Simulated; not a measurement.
## Ge wire along [111], 24 atoms a period, H-terminated: bands under strain

What gap, if any, does the Ge wire along [111], 24 atoms a period, H-terminated have, and how does it change under strain?

Method: DFT PBE, plane waves, PAW; relaxation of a wire's period, in the first sound run; inputs show where later runs differ.

**1. The structure**

The cell holds 48 atoms: 24 Ge and 24 H. Cell: a = 15.457 Å, b = 16.796 Å, c = 9.977 Å, α = 90.0°, β = 90.0°, γ = 90.0°. Vacuum lies along a and b. The structure's axis is c.

**2. Relaxing the period**

Band widths follow the bond lengths, so the wire is relaxed first. The atoms and the third cell vector are free; the box across stays fixed as vacuum. A Fermi-Dirac smearing is set since the result may be a metal. The pressure printed is a third of the stress's trace over the whole box, vacuum included; only the stress along the axis is relaxed.

input.yaml reads:

```yaml
crystal:
  lattice:
    - [15.457, 0.0, 0.0]
    - [0.0, 16.796, 0.0]
    - [0.0, 0.0, 9.9766126516]
  atoms:
    - { symbol: Ge, position: [0.302370102, 0.500002818, 0.0] }
    - { symbol: Ge, position: [0.434120605, 0.710009083, 0.0] }
    - { symbol: Ge, position: [0.302370102, 0.500002818, 0.25] }
    - { symbol: Ge, position: [0.434120605, 0.289996553, 0.25] }
    - { symbol: Ge, position: [0.434120605, 0.710009083, 0.25] }
    - { symbol: Ge, position: [0.565871109, 0.500002818, 0.25] }
    - { symbol: H, position: [0.219965064, 0.683790697, 0.281211434] }
    - { symbol: H, position: [0.648276146, 0.683790697, 0.281211434] }
    - { symbol: H, position: [0.697621612, 0.342433327, 0.281211434] }
    - { symbol: H, position: [0.78002665, 0.473784431, 0.281211434] }
    - { symbol: H, position: [0.219965064, 0.456219117, 0.302121899] }
    - { symbol: H, position: [0.351715568, 0.246212851, 0.302121899] }
    - { symbol: H, position: [0.434120605, 0.797576487, 0.302121899] }
    - { symbol: H, position: [0.516525643, 0.246212851, 0.302121899] }
    - { symbol: Ge, position: [0.302370102, 0.640006995, 0.333333333] }
    - { symbol: Ge, position: [0.434120605, 0.43000073, 0.333333333] }
    - { symbol: Ge, position: [0.565871109, 0.640006995, 0.333333333] }
    - { symbol: Ge, position: [0.697621612, 0.43000073, 0.333333333] }
    - { symbol: Ge, position: [0.302370102, 0.640006995, 0.583333333] }
    - { symbol: Ge, position: [0.434120605, 0.43000073, 0.583333333] }
    - { symbol: Ge, position: [0.565871109, 0.640006995, 0.583333333] }
    - { symbol: Ge, position: [0.697621612, 0.43000073, 0.583333333] }
    - { symbol: H, position: [0.219965064, 0.403782343, 0.614544767] }
    - { symbol: H, position: [0.302370102, 0.272431238, 0.614544767] }
    - { symbol: H, position: [0.565871109, 0.272431238, 0.614544767] }
    - { symbol: H, position: [0.78002665, 0.613788608, 0.614544767] }
    - { symbol: H, position: [0.219965064, 0.596223293, 0.635455233] }
    - { symbol: H, position: [0.302370102, 0.727574398, 0.635455233] }
    - { symbol: H, position: [0.565871109, 0.727574398, 0.635455233] }
    - { symbol: H, position: [0.78002665, 0.386217028, 0.635455233] }
    - { symbol: Ge, position: [0.302370102, 0.359998641, 0.666666667] }
    - { symbol: Ge, position: [0.434120605, 0.570004907, 0.666666667] }
    - { symbol: Ge, position: [0.565871109, 0.359998641, 0.666666667] }
    - { symbol: Ge, position: [0.697621612, 0.570004907, 0.666666667] }
    - { symbol: Ge, position: [0.302370102, 0.359998641, 0.916666667] }
    - { symbol: Ge, position: [0.434120605, 0.570004907, 0.916666667] }
    - { symbol: Ge, position: [0.565871109, 0.359998641, 0.916666667] }
    - { symbol: Ge, position: [0.697621612, 0.570004907, 0.916666667] }
    - { symbol: H, position: [0.219965064, 0.54378652, 0.947878101] }
    - { symbol: H, position: [0.351715568, 0.753792785, 0.947878101] }
    - { symbol: H, position: [0.434120605, 0.20242915, 0.947878101] }
    - { symbol: H, position: [0.516525643, 0.753792785, 0.947878101] }
    - { symbol: H, position: [0.219965064, 0.31621494, 0.968788566] }
    - { symbol: H, position: [0.648276146, 0.31621494, 0.968788566] }
    - { symbol: H, position: [0.697621612, 0.65757231, 0.968788566] }
    - { symbol: H, position: [0.78002665, 0.526221205, 0.968788566] }
    - { symbol: Ge, position: [0.434120605, 0.289996553, 0.0] }
    - { symbol: Ge, position: [0.565871109, 0.500002818, 0.0] }
kpoints:
  mp_grid: { grid: [1, 1, 9] }
scf:
  occupations: { method: fermi_dirac, width: 0.05 }
hamiltonian:
  xc: pbe
relax:
  cell: { fix: [a, b, alpha, beta, gamma] }
  max_steps: 45
  f_tol: 0.03
```

The run is started by

```sh
dft run input.yaml --threads 4 --pin off --max-ram 16384MiB --backend cpu --events-out ev --progress --plain --runs-dir out
```

Numbers of over 12 decimals in the logs are rounded to 6 here.

The program printed:

```text
Engine: dft, aarch64-unknown-linux-gnu
Pseudopotentials: kind: paw
Pseudopotential: Ge, paw, valence charge 14, recommended cutoff 420 eV (normal), Ge.paw
Pseudopotential: H, paw, valence charge 1, recommended cutoff 420 eV (normal), H.paw
Functional definition: PBE
  parameter kappa = 0.804
  parameter beta = 0.066725
  exchange = pbe_x(kappa = kappa, mu = beta*pi^2/3)
  correlation = pbe_c(beta = beta)
Crystal: 48 atoms, lattice volume = 2590.086 Å³
Basis set: ecut = 420 eV, 50631 PW (Γ), exchange–correlation on 216×240×144 points (8 copies of the dense FFT grid, shifted against one another)
Bands: 228, of which v1, the nominal top of the filled ones, is band 180 counted from 1 (179 counted from 0)
Symmetry: 2 space group operations
Space group: P2 (ITA 3), of the structure as read, at distance tolerance 1.4e-4 Å
k-points: 5 of 9
Non-local potential: Ge, projectors of the file, l = 0: 2, l = 1: 2, l = 2: 3, l = 3: 1
Non-local potential: H, projectors of the file, l = 0: 2, l = 1: 1
PAW form: soft (Blöchl's): semilocal exchange-correlation on the pseudo side does not see the compensation charge
PAW one-centre angular grid: Ge, 590 points (default); XC on 64 Gauss nodes
PAW one-centre angular grid: H, 110 points (default); XC on 64 Gauss nodes
Initial density: superposition of atomic densities (neutral atoms: chi_scale 0, normalization atom), corrected by the library's trained network
Initial wavefunctions: pseudopotential atomic-orbital guess
Functional: x = pbe(κ = 0.804, μ = 0.219515), c = pbe(β = 0.066725)
SCF iter   1: F=—  HF=-103455.039407 eV  |F-HF|=—  |Δ(HF+E_count)|=         —  Δρ=1.18e-3  dr2=5.38e-2  ethr=1.77e-3  ⟨swp⟩=6.4  Hψ=4609  notcnv=0  defer=58
preconditioner: auto → Resta (q_TF=auto, 1.964 Å⁻¹)  ε∞=1.4  [insulator: Δε(μ)=2.414 eV  Ē_g=21.607 eV  σ=0.050 eV  W_gap=1.00  n_scr=320 (ndim 8)  ℏωp=13.8 eV  f_vac=0.668  D(μ)=0.00/eV (n_scr^D=0)  ε∞_Penn≈1.4  vacuum switching on, ρ_ref=3.4e-2 e/Å³]
SCF iter   2: F=—  HF=-103455.047579 eV  |F-HF|=—  |Δ(HF+E_count)|=   8.17e-3  Δρ=5.23e-4  dr2=1.14e-2  ethr=1.49e-5  ⟨swp⟩=2.0  Hψ=2257  notcnv=0  defer=185
SCF iter   3: F=—  HF=-103455.053206 eV  |F-HF|=—  |Δ(HF+E_count)|=   5.63e-3  Δρ=2.33e-4  dr2=2.68e-3  ethr=3.17e-6  ⟨swp⟩=2.0  Hψ=1845  notcnv=0  defer=185
SCF iter   4: F=—  HF=-103455.054497 eV  |F-HF|=—  |Δ(HF+E_count)|=   1.29e-3  Δρ=8.21e-5  dr2=3.75e-4  ethr=7.45e-7  ⟨swp⟩=3.0  Hψ=1830  notcnv=0  defer=185
SCF iter   5: F=—  HF=-103455.054509 eV  |F-HF|=—  |Δ(HF+E_count)|=   1.18e-5  Δρ=4.06e-5  dr2=1.50e-4  ethr=1.04e-7  ⟨swp⟩=2.0  Hψ=1845  notcnv=0  defer=185
SCF iter   6: F=—  HF=-103455.054516 eV  |F-HF|=—  |Δ(HF+E_count)|=   6.92e-6  Δρ=1.24e-5  dr2=7.99e-6  ethr=4.17e-8  ⟨swp⟩=2.0  Hψ=1131  notcnv=0  defer=185
SCF iter   7: F=—  HF=-103455.055060 eV  |F-HF|=—  |Δ(HF+E_count)|=   5.45e-4  Δρ=5.01e-6  dr2=8.00e-7  ethr=2.22e-9  ⟨swp⟩=3.0  Hψ=1905  notcnv=0  defer=185
SCF iter   8: F=-103455.055062 eV  HF=-103455.055062 eV  |F-HF|=1.23e-7  |Δ(HF+E_count)|=   1.24e-6  Δρ=1.70e-6  dr2=9.05e-8  ethr=2.78e-11  ⟨swp⟩=3.0  Hψ=3519  notcnv=0
SCF 1 converged in 8 iterations: F = -103455.055062 eV  dr2 = 9.05e-8
  greatest PAW one-centre occupation: 0.998 electrons in one spin orbital (limit 2), on the Ge atom at site 3 (counted from 0), in its partial waves of l = 2
relax step   1: F+E_penalty+E_count = -103455.05506168 eV  Δ(F+E_penalty+E_count) = +0.000e0 eV  max|allowed force component| = 2.631e-1 eV/Å  Δτ_max = 0.0000 Å  P = -0.517 GPa  Ω = 2590.086 Å³  fix = [a, b, alpha, beta, gamma]  reactions: a -0.560, b -0.558 GPa; alpha +0.000 GPa/rad  (8 SCF iters, dr2 threshold 1.00e-7 eV, accepted)
Crystal: 48 atoms, lattice volume = 2595.679 Å³
Basis set: ecut = 420 eV, 50715 PW (Γ), exchange–correlation on 216×240×144 points (8 copies of the dense FFT grid, shifted against one another)
Initial density: handed on by an earlier stage of this run
Initial wavefunctions: those handed on with the density
iter 1 solved again at ethr=1.02e-4 eV; its pass at ethr=3.10e-3 eV (dr2=3.68e-1 eV) is discarded
SCF iter   1: F=—  HF=-103455.267981 eV  |F-HF|=—  |Δ(HF+E_count)|=         —  Δρ=5.02e-3  dr2=3.90e-1  ethr=1.02e-4  ⟨swp⟩=3.6  Hψ=4521  notcnv=0
preconditioner: auto → Resta (q_TF=auto, 1.963 Å⁻¹)  ε∞=1.4  [insulator: Δε(μ)=2.536 eV  Ē_g=21.781 eV  σ=0.050 eV  W_gap=1.00  n_scr=320 (ndim 8)  ℏωp=13.8 eV  f_vac=0.674  D(μ)=0.00/eV (n_scr^D=0)  ε∞_Penn≈1.4  vacuum switching on, ρ_ref=3.4e-2 e/Å³]
SCF iter   2: F=—  HF=-103455.221942 eV  |F-HF|=—  |Δ(HF+E_count)|=   4.60e-2  Δρ=2.14e-3  dr2=8.53e-2  ethr=1.02e-4  ⟨swp⟩=4.4  Hψ=1792  notcnv=0  defer=1
SCF iter   3: F=—  HF=-103455.219176 eV  |F-HF|=—  |Δ(HF+E_count)|=   2.77e-3  Δρ=1.16e-3  dr2=4.45e-2  ethr=2.37e-5  ⟨swp⟩=3.0  Hψ=1728  notcnv=0  defer=43
SCF iter   4: F=—  HF=-103455.213169 eV  |F-HF|=—  |Δ(HF+E_count)|=   6.01e-3  Δρ=1.77e-4  dr2=1.12e-3  ethr=1.24e-5  ⟨swp⟩=2.0  Hψ=1248  notcnv=0  defer=43
SCF iter   5: F=—  HF=-103455.213678 eV  |F-HF|=—  |Δ(HF+E_count)|=   5.09e-4  Δρ=5.42e-5  dr2=1.03e-4  ethr=3.10e-7  ⟨swp⟩=2.0  Hψ=2104  notcnv=0  defer=18
SCF iter   6: F=—  HF=-103455.213682 eV  |F-HF|=—  |Δ(HF+E_count)|=   4.19e-6  Δρ=1.83e-5  dr2=1.03e-5  ethr=2.85e-8  ⟨swp⟩=2.2  Hψ=1855  notcnv=0  defer=18
SCF iter   7: F=-103455.213684 eV  HF=-103455.213685 eV  |F-HF|=4.91e-7  |Δ(HF+E_count)|=   2.86e-6  Δρ=6.82e-6  dr2=1.74e-6  ethr=1.20e-9  ⟨swp⟩=4.0  Hψ=3207  notcnv=0
SCF 2 converged in 7 iterations: F = -103455.213684 eV  dr2 = 1.74e-6
relax step   2: F+E_penalty+E_count = -103455.21368439 eV  Δ(F+E_penalty+E_count) = -1.586e-1 eV  max|allowed force component| = 1.562e-1 eV/Å  Δτ_max = 0.0929 Å  P = +0.031 GPa  Ω = 2595.679 Å³  energy of the carried Pulay correction = -8.208e-4 eV  fix = [a, b, alpha, beta, gamma]  reactions: a +0.084, b +0.086 GPa; alpha -0.000 GPa/rad  (7 SCF iters, dr2 threshold 4.33e-6 eV, accepted)
Crystal: 48 atoms, lattice volume = 2584.565 Å³
Basis set: ecut = 420 eV, 50571 PW (Γ), exchange–correlation on 216×240×144 points (8 copies of the dense FFT grid, shifted against one another)
iter 1 solved again at ethr=1.12e-5 eV; its pass at ethr=3.10e-3 eV (dr2=4.04e-2 eV) is discarded
SCF iter   1: F=—  HF=-103455.257195 eV  |F-HF|=—  |Δ(HF+E_count)|=         —  Δρ=1.62e-3  dr2=4.21e-2  ethr=1.12e-5  ⟨swp⟩=4.6  Hψ=4790  notcnv=0
preconditioner: auto → Resta (q_TF=auto, 1.964 Å⁻¹)  ε∞=1.4  [insulator: Δε(μ)=2.529 eV  Ē_g=21.711 eV  σ=0.050 eV  W_gap=1.00  n_scr=320 (ndim 8)  ℏωp=13.9 eV  f_vac=0.669  D(μ)=0.00/eV (n_scr^D=0)  ε∞_Penn≈1.4  vacuum switching on, ρ_ref=3.4e-2 e/Å³]
[...]
basis re-selected at this cell: Δ(F+E_penalty+E_count) = +7.487e-4 eV, ΔP = +0.000 GPa vs the last step (what re-selecting the basis moved, of the pressure what is left beyond the Pulay correction that the steps carried, after the strain that the cell walked since its last selection, with what the two solves' SCF thresholds leave and, on support functions, any second-order correction that the steps lacked; it is no m [...]
SCF converged after 6 iterations
Free energy (F): -103455.249318 eV
Harris-Foulkes:  -103455.249318 eV  (|F-HF|=4.51e-10)
Internal energy: -103455.249318 eV  (E = F + TS)
E sigma→0 (E₀):  -103455.249318 eV
Fermi energy:    -1.114373 eV
--- Per-component energies (eV) ---
  E_band       = -7047.820191
  E_kinetic    = 2977.046686
  E_local      = -202150.902644  (includes V_loc(G=0)·N_el)
  E_nonlocal   = 10100.724692
  E_hartree    = 95698.916229
  E_xc         = -2012.605557
  E_vxc        = -1806.517069  (∫ρ·V_xc dr)
  E_paw        = -48511.248816  (= ΣΔE_a)
  E_vpaw       = -7565.981770  (= ΣTr[D̂ρ^β])
  E_aug_tail   = -0.022639  (compensation charges beyond the density's cutoff)
  E_ewald      = 40442.842730
  E_smearing   = -0.000000  (= −TS)
  E_closure    = 0.000000  (closes the sum)
  Σ components = -103455.249318   (vs F -103455.249318, Δ=0.00e0)
--- Forces (eV/Å), atoms counted from 1 ---
  atom   1  Ge     0.00124120     0.00649988    -0.01616453
  atom   2  Ge     0.01166998     0.02295137    -0.02171813
  atom   3  Ge     0.00124120    -0.00649988     0.01616453
  atom   4  Ge     0.01166998    -0.02295137     0.02171813
  atom   5  Ge    -0.00244983     0.00110568     0.00862223
  atom   6  Ge     0.00349812     0.00759864     0.00532284
  atom   7  H      0.01348030    -0.00486192     0.00744649
  atom   8  H     -0.01185970    -0.00361134     0.00324032
  atom   9  H      0.00016976     0.01006886     0.00212894
  atom  10  H     -0.01056988    -0.00086519     0.00925771
  atom  11  H      0.00910137     0.00846381    -0.00323998
  atom  12  H      0.00607619     0.00872955    -0.00927412
  atom  13  H     -0.00256878    -0.01408025    -0.00745972
  atom  14  H     -0.00879248     0.00493714    -0.00215603
  atom  15  Ge     0.00025747     0.00279617    -0.00861716
  atom  16  Ge    -0.00829684     0.00077966    -0.00533621
  atom  17  Ge     0.00495107    -0.00438458    -0.01614735
  atom  18  Ge     0.01400283    -0.02173552    -0.02168013
  atom  19  Ge    -0.02568428     0.00126827     0.02174127
  atom  20  Ge     0.00473136    -0.00685625     0.00531934
  atom  21  Ge    -0.00620813     0.00215031     0.01616060
  atom  22  Ge     0.00228577     0.00168706     0.00856132
  atom  23  H      0.00862703    -0.00514509     0.00216074
  atom  24  H      0.00451637     0.00965421     0.00929406
  atom  25  H      0.00273618     0.01206453     0.00322638
  atom  26  H     -0.01091554    -0.00919481     0.00742685
  atom  27  H      0.00862703     0.00514509    -0.00216074
  atom  28  H      0.00451637    -0.00965421    -0.00929406
  atom  29  H      0.00273618    -0.01206453    -0.00322638
  atom  30  H     -0.01091554     0.00919481    -0.00742685
  atom  31  Ge    -0.02568428    -0.00126827    -0.02174127
  atom  32  Ge     0.00473136     0.00685625    -0.00531934
  atom  33  Ge    -0.00620813    -0.00215031    -0.01616060
  atom  34  Ge     0.00228577    -0.00168706    -0.00856132
  atom  35  Ge     0.00025747    -0.00279617     0.00861716
  atom  36  Ge    -0.00829684    -0.00077966     0.00533621
  atom  37  Ge     0.00495107     0.00438458     0.01614735
  atom  38  Ge     0.01400283     0.02173552     0.02168013
  atom  39  H      0.00910137    -0.00846381     0.00323998
  atom  40  H      0.00607619    -0.00872955     0.00927412
  atom  41  H     -0.00256878     0.01408025     0.00745972
  atom  42  H     -0.00879248    -0.00493714     0.00215603
  atom  43  H      0.01348030     0.00486192    -0.00744649
  atom  44  H     -0.01185970     0.00361134    -0.00324032
  atom  45  H      0.00016976    -0.01006886    -0.00212894
  atom  46  H     -0.01056988     0.00086519    -0.00925771
  atom  47  Ge    -0.00244983    -0.00110568    -0.00862223
  atom  48  Ge     0.00349812    -0.00759864    -0.00532284
  max |Σ_I F_I| component: 8.72e-7 eV/Å
--- Stress (GPa, compression-positive) ---
       -0.020956       0.000000       0.000000
        0.000000      -0.019210       0.000016
        0.000000       0.000016      -0.007965
  P = ⅓ Tr σ = -0.0160 GPa (-0.160 kbar)
--- Relaxed structure (3 steps of the walk, 3 accepted, 1 SCFs on fresh bases) ---
  F+E_penalty+E_count = -103455.24931770 eV   max|allowed force component| = 2.568e-2 eV/Å   (the final SCF, on the basis selected at the relaxed cell)
  cell:  # Å, volume = 2584.5650 Å³
    - [15.457, 0.0, 0.0]
    - [0.0, 16.796, 0]
    - [0.0, 0, 9.955347]
  atoms:
    - { symbol: Ge, position: [0.305802, 0.498843, 0.00135541] }
    - { symbol: Ge, position: [0.434026, 0.706740, 0.00280413] }
    - { symbol: Ge, position: [0.305802, 0.501157, 0.248645] }
    - { symbol: Ge, position: [0.434026, 0.293260, 0.247196] }
    - { symbol: Ge, position: [0.434202, 0.706865, 0.249157] }
    - { symbol: Ge, position: [0.565135, 0.499894, 0.249778] }
    - { symbol: H, position: [0.223038, 0.681745, 0.281690] }
    - { symbol: H, position: [0.645518, 0.681380, 0.283109] }
    - { symbol: H, position: [0.696622, 0.344934, 0.283547] }
    - { symbol: H, position: [0.776989, 0.473717, 0.282936] }
    - { symbol: H, position: [0.223607, 0.457208, 0.300232] }
    - { symbol: H, position: [0.353302, 0.248601, 0.300393] }
    - { symbol: H, position: [0.434515, 0.794100, 0.301637] }
    - { symbol: H, position: [0.514674, 0.248264, 0.299784] }
    - { symbol: Ge, position: [0.305280, 0.638371, 0.334176] }
    - { symbol: Ge, position: [0.434588, 0.430534, 0.333554] }
    - { symbol: Ge, position: [0.563066, 0.637843, 0.334688] }
    - { symbol: Ge, position: [0.694602, 0.431707, 0.336136] }
    - { symbol: Ge, position: [0.305486, 0.638450, 0.580531] }
    - { symbol: Ge, position: [0.434388, 0.430639, 0.583111] }
    - { symbol: Ge, position: [0.565240, 0.636686, 0.581975] }
    - { symbol: Ge, position: [0.694630, 0.431501, 0.582491] }
    - { symbol: H, position: [0.222818, 0.403329, 0.616878] }
    - { symbol: H, position: [0.303821, 0.274885, 0.616270] }
    - { symbol: H, position: [0.564988, 0.275831, 0.616445] }
    - { symbol: H, position: [0.776564, 0.612368, 0.615021] }
    - { symbol: H, position: [0.222818, 0.596671, 0.633122] }
    - { symbol: H, position: [0.303821, 0.725115, 0.633730] }
    - { symbol: H, position: [0.564988, 0.724169, 0.633555] }
    - { symbol: H, position: [0.776564, 0.387632, 0.634979] }
    - { symbol: Ge, position: [0.305486, 0.361550, 0.669469] }
    - { symbol: Ge, position: [0.434388, 0.569361, 0.666889] }
    - { symbol: Ge, position: [0.565240, 0.363314, 0.668025] }
    - { symbol: Ge, position: [0.694630, 0.568499, 0.667509] }
    - { symbol: Ge, position: [0.305280, 0.361629, 0.915824] }
    - { symbol: Ge, position: [0.434588, 0.569466, 0.916446] }
    - { symbol: Ge, position: [0.563066, 0.362157, 0.915312] }
    - { symbol: Ge, position: [0.694602, 0.568293, 0.913864] }
    - { symbol: H, position: [0.223607, 0.542792, 0.949768] }
    - { symbol: H, position: [0.353302, 0.751399, 0.949607] }
    - { symbol: H, position: [0.434515, 0.205900, 0.948363] }
    - { symbol: H, position: [0.514674, 0.751736, 0.950216] }
    - { symbol: H, position: [0.223038, 0.318255, 0.968310] }
    - { symbol: H, position: [0.645518, 0.318620, 0.966891] }
    - { symbol: H, position: [0.696622, 0.655066, 0.966453] }
    - { symbol: H, position: [0.776989, 0.526283, 0.967064] }
    - { symbol: Ge, position: [0.434202, 0.293135, 0.000842842] }
    - { symbol: Ge, position: [0.565135, 0.500106, 0.00022158] }
```

The job ended after 6.9 min (4 threads of Arm Neoverse V1, shared host; peak memory 9.2 GiB; 27 min of CPU time).

Step by step:

| step | energy less that of the first step (eV) | largest force component (eV/Å) | pressure (GPa) | volume (Å³) |
| --- | --- | --- | --- | --- |
| 1 | 0.0000 | 0.2631 | -0.52 | 2590.09 |
| 2 | -0.1586 | 0.1562 | 0.03 | 2595.68 |
| 3 | -0.1950 | 0.0257 | -0.02 | 2584.57 |
| 4* | -0.1943 | 0.0257 | -0.02 | 2584.57 |

Relaxation steps marked * repeat the geometry before them on a plane-wave basis chosen anew for their cell, so energy and pressure can jump there.

Forces are held to the 2 operations that the run works with; a distortion that breaks them can't arise in this run.

| cell as run | before | after | change |
| --- | --- | --- | --- |
| c (Å) | 9.977 | 9.955 | -0.2 % |

The atoms that moved most (Å, along periodic axes as changes of fractional coordinates times the final cell, across vacuum about the mean position):

| atom | dx | dy | dz | length |
| --- | --- | --- | --- | --- |
| H25 | -0.014 | 0.057 | 0.019 | 0.062 |
| H29 | -0.014 | -0.057 | -0.019 | 0.062 |
| H8 | -0.043 | -0.040 | 0.019 | 0.062 |
| H44 | -0.043 | 0.040 | -0.019 | 0.062 |
| H39 | 0.056 | -0.017 | 0.019 | 0.062 |
| H11 | 0.056 | 0.017 | -0.019 | 0.062 |
| Ge4 | -0.001 | 0.055 | -0.028 | 0.062 |
| Ge2 | -0.001 | -0.055 | 0.028 | 0.062 |

Numbers from this step:

| Item | Value |
| --- | --- |
| cell length along the wire | 9.955 Å |

The cell's length comes to 9.955 Å with spin left out.

(Continued in part 2 of 3.)

[Logs are printed without paths, hosts, clocks, repeated set-up lines and the standing remarks that a program may print on its own settings, such as how far it seeks lower states.]

[Hosts, paths, dates, database ids (printed as entryN), source tags and the programs' standing remarks are cut or masked in the printed files.]
